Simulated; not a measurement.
**Zr2CF2 monolayer: phonon inputs changed**

Which inputs matter for the phonons of Zr2CF2 monolayer, and which break the run?

Calculated with an electronic-structure code; DFT PBE, scalar-relativistic, plane waves, PAW; PAW set soft_1.

This is a report of a sequence of runs, with most program output left out.

## (1) Starting point

The cell holds 5 atoms: 1 C, 2 Zr and 2 F. Cell: a = 3.304 Å, b = 3.304 Å, c = 33.200 Å, α = 90.0°, β = 90.0°, γ = 120.0°. Vacuum lies along c.

## (2) Modes at Γ

The cell comes from relaxations at this level that are not shown. The zone centre comes first: it holds the modes that light can see, as far as symmetry allows. No field response is asked, since the mesh shows no gap.

File input.yaml:

```yaml
crystal:
  lattice:
    - [3.3044962338, 0.0, 0.0]
    - [-1.6522481169, 2.8617776852, 0.0]
    - [0.0, 0.0, 33.2]
  atoms:
    - { symbol: C, position: [0.0, 0.0, 0.3012048193] }
    - { symbol: Zr, position: [0.3333333333, 0.6666666667, 0.3382669392] }
    - { symbol: Zr, position: [0.6666666667, 0.3333333333, 0.2641426994] }
    - { symbol: F, position: [0.6666666667, 0.3333333333, 0.3783969159] }
    - { symbol: F, position: [0.3333333333, 0.6666666667, 0.2240127227] }
  periodic: [true, true, false]
kpoints:
  mp_grid: { grid: [12, 12, 1] }
hamiltonian:
  xc: pbe
  pseudopotentials: { kind: paw, paw: { folder: soft_1 } }
scf:
  occupations: { method: methfessel_paxton, width: 0.2 }
output:
  eigenvalues: true
phonons:
  method: dfpt
```

On the command line:

```sh
dft run input.yaml --threads 4 --pin off --max-ram 16384MiB --backend cpu --events-out ev --progress --plain --runs-dir out
```

Wall time 1.9 min (4 threads of Arm Neoverse V2, shared host); peak memory 1.6 GiB; 7.3 min of CPU time.

This step gave:

```yaml
gap_on_the_k_mesh: 0 eV
sum_rule_residual_before_enforcement: 5.46e-5 eV/Å²
point_group: -3m
area_per_atom: 1.891 Å²
highest_optical_mode_at_the_zone_centre_no_lo_to_term: 625.8 cm⁻¹
lowest_optical_zone_centre_mode: 161.7 cm⁻¹
```

Patterns of degenerate modes are one choice out of their space. Modes at Γ, with each element's share of the kinetic energy:

```tsv
mode	frequency (cm⁻¹)	symmetry	C %	Zr %	F %
1	0.0	acoustic	5	78	16
2	0.0	acoustic	5	78	16
3	0.0	acoustic	5	78	16
4	161.7	Eg	0	78	22
5	161.7	Eg	0	78	22
6	214.8	Eg	0	22	78
7	214.8	Eg	0	22	78
8	228.0	Eu	0	16	84
9	228.0	Eu	0	16	84
10	233.1	A1g	0	67	33
11	393.7	A2u	3	14	83
12	408.2	A1g	0	33	67
13	582.2	A2u	92	8	1
14	625.8	Eu	94	6	0
15	625.8	Eu	94	6	0
```

Displacements in mode 4 (161.7 cm⁻¹), the largest set to 1:
```
C1   0.00  0.00  0.00
Zr2  0.14 -0.85  0.00
Zr3 -0.14  0.85  0.00
F4   0.17 -1.00  0.00
F5  -0.17  1.00  0.00
```

Displacements in mode 12 (408.2 cm⁻¹), the largest set to 1:
```
C1   0.00  0.00  0.00
Zr2  0.00  0.00 -0.32
Zr3  0.00  0.00  0.32
F4   0.00  0.00  1.00
F5   0.00  0.00 -1.00
```

Before it was imposed, the acoustic sum rule was missed by 5.5e-5 eV/Å². Small misses are needed for a sound result but don't prove that mesh and cutoff are converged. The lowest optical mode is real, 162 cm⁻¹.

## (3) Response at finite wavevector

Stability and thermal properties need the whole zone. Linear response on a 6×6×1 q mesh gives force constants as far as a supercell of that size would.

input.yaml: that of step 2 with these lines changed.

```diff
@@ -23 +23,10 @@
   method: dfpt
+  qmesh: [6, 6, 1]
+  temperatures: { t_max: 1000, t_step: 50 }
+  qpath:
+    path:
+      - [0.0, 0.0, 0.0]
+      - [0.5, 0.0, 0.0]
+      - [0.33333333, 0.33333333, 0.0]
+      - [0.0, 0.0, 0.0]
+    npoints: 10
```

It took 27 min on 4 threads; peak memory 2.9 GiB; 1.8 h of CPU time.

Numbers from this step:

```
sum-rule residual before enforcement                    : 3.90e-5 eV/Å²
lowest frequency on the path                            : -6.053 cm⁻¹
highest frequency on the path or at a solved wavevector : 631.2 cm⁻¹
lowest mode on the q mesh (acoustic modes at Γ apart)   : 45.22 cm⁻¹
```

Frequencies (cm⁻¹) solved at each irreducible wavevector; negative means imaginary. Frequencies by wavevector, by row:

```tsv
q in reciprocal lattice units	star	mode 1	mode 2	mode 3	mode 4	mode 13	mode 14	mode 15
0 0 0	1	0	0	0	161.7	582.2	625.8	625.8
0 0.1667 0	6	45.2	72.4	118.7	165.5	578.5	628.5	631.2
0 0.3333 0	6	126.8	137.3	173.7	184.9	567.1	611.7	624.9
0 -0.5 0	3	84.7	162.2	179	180.2	567.2	581	611.6
0.1667 0.1667 0	6	100.4	126.3	173	181.2	569.5	617	619.3
0.1667 0.3333 0	12	157.6	170.3	175.1	186.4	561.9	590.8	613.7
0.3333 0.3333 0	2	141.9	179.3	179.3	182.4	557.9	588.7	588.7
```

Symmetry leaves 7 wavevectors to solve. The lowest mode among them, the acoustic zeros apart, lies at q = (0, 0.167, 0) and is real, 45.2 cm⁻¹. Between them the interpolated path dips to 6i cm⁻¹.

## (4) Test: the unrelaxed cell

The change under test: the unrelaxed cell. Away from rest the second derivatives are not those of a minimum. Against the base run the input also has a 2×2×1 q mesh and a cap on SCF iterations.

The program solves this slab on a cell height of its own, 33.2 Å, in place of the one typed.

File input.yaml:

```yaml
crystal:
  lattice:
    - [3.3, 0.0, 0.0]
    - [-1.65, 2.85788, 0.0]
    - [0.0, 0.0, 20.0]
  atoms:
    - { symbol: C, position: [0.0, 0.0, 0.5] }
    - { symbol: Zr, position: [0.333333, 0.666667, 0.56] }
    - { symbol: Zr, position: [0.666667, 0.333333, 0.44] }
    - { symbol: F, position: [0.666667, 0.333333, 0.6175] }
    - { symbol: F, position: [0.333333, 0.666667, 0.3825] }
  periodic: [true, true, false]
kpoints:
  mp_grid: { grid: [12, 12, 1] }
hamiltonian:
  xc: pbe
  pseudopotentials: { kind: paw, paw: { folder: soft_1 } }
scf:
  occupations: { method: methfessel_paxton, width: 0.2 }
  max_iter: 80
output:
  eigenvalues: true
phonons:
  method: dfpt
  qmesh: [2, 2, 1]
  temperatures: { t_max: 1000, t_step: 50 }
  qpath:
    path:
      - [0.0, 0.0, 0.0]
      - [0.5, 0.0, 0.0]
      - [0.33333333, 0.33333333, 0.0]
      - [0.0, 0.0, 0.0]
    npoints: 10
```

Elapsed: 4 min, on 4 threads; peak memory 1.5 GiB.

The run was cut off at the time limit after its SCF cycle had converged; no result of it is taken.

The program's message: “Warning: crystal.periodic: the lattice vector that does not repeat stood 0.000° off the slab's normal, 20.000 Å along it as the deck builds it. The run solves the slab on a vector along the normal, 33 …”

The fault put into the input: phonons at the unrelaxed input cell.

## (5) Test: listed wavevectors

The change under test: listed wavevectors. Wavevectors can be solved one by one, with no interpolation.

File input.yaml:

```yaml
crystal:
  lattice:
    - [3.3044962338, 0.0, 0.0]
    - [-1.6522481169, 2.8617776852, 0.0]
    - [0.0, 0.0, 33.2]
  atoms:
    - { symbol: C, position: [0.0, 0.0, 0.3012048193] }
    - { symbol: Zr, position: [0.3333333333, 0.6666666667, 0.3382669392] }
    - { symbol: Zr, position: [0.6666666667, 0.3333333333, 0.2641426994] }
    - { symbol: F, position: [0.6666666667, 0.3333333333, 0.3783969159] }
    - { symbol: F, position: [0.3333333333, 0.6666666667, 0.2240127227] }
  periodic: [true, true, false]
kpoints:
  mp_grid: { grid: [12, 12, 1] }
hamiltonian:
  xc: pbe
  pseudopotentials: { kind: paw, paw: { folder: soft_1 } }
scf:
  occupations: { method: methfessel_paxton, width: 0.2 }
output:
  eigenvalues: true
phonons:
  method: dfpt
  qpoints: [[0.5, 0, 0], [0.5, 0.5, 0], [0.25, 0, 0]]
```

Run time: 5.1 min. Hardware: 4 threads; peak memory 1.9 GiB.

The run was cut off at the time limit after its SCF cycle had converged; no result of it is taken.

The program's message: “Warning: r”

## (6) Summary of results

- highest optical mode at the zone centre (no LO-TO term), base: 626 cm⁻¹
- lowest optical zone-centre mode, base: 162 cm⁻¹

With the unrelaxed cell the run was stopped at its time limit after 240 s, which says nothing on the setting. With listed wavevectors the run was stopped at its time limit after 304 s, which says nothing on the setting. With no gap, or one that is small against the smearing, the frequencies hang on the k mesh and the smearing, most of all near Kohn anomalies. In a sheet or slab the interpolated bending branch near Γ is rough, since the rotational sum rule isn't imposed. A phonon run warned that its eigensolver left some bands unconverged in a pass. The starting cell was built on a prototype and not taken from a measurement. These are harmonic frequencies at zero temperature: anharmonic shifts, linewidths and thermal expansion are left out.

[Logs are printed without paths, hosts, clocks, repeated set-up lines and the standing remarks that a program may print on its own settings, such as how far it seeks lower states.]

[Hosts, paths, dates, database ids (printed as entryN), source tags and the programs' standing remarks are cut or masked in the printed files.]
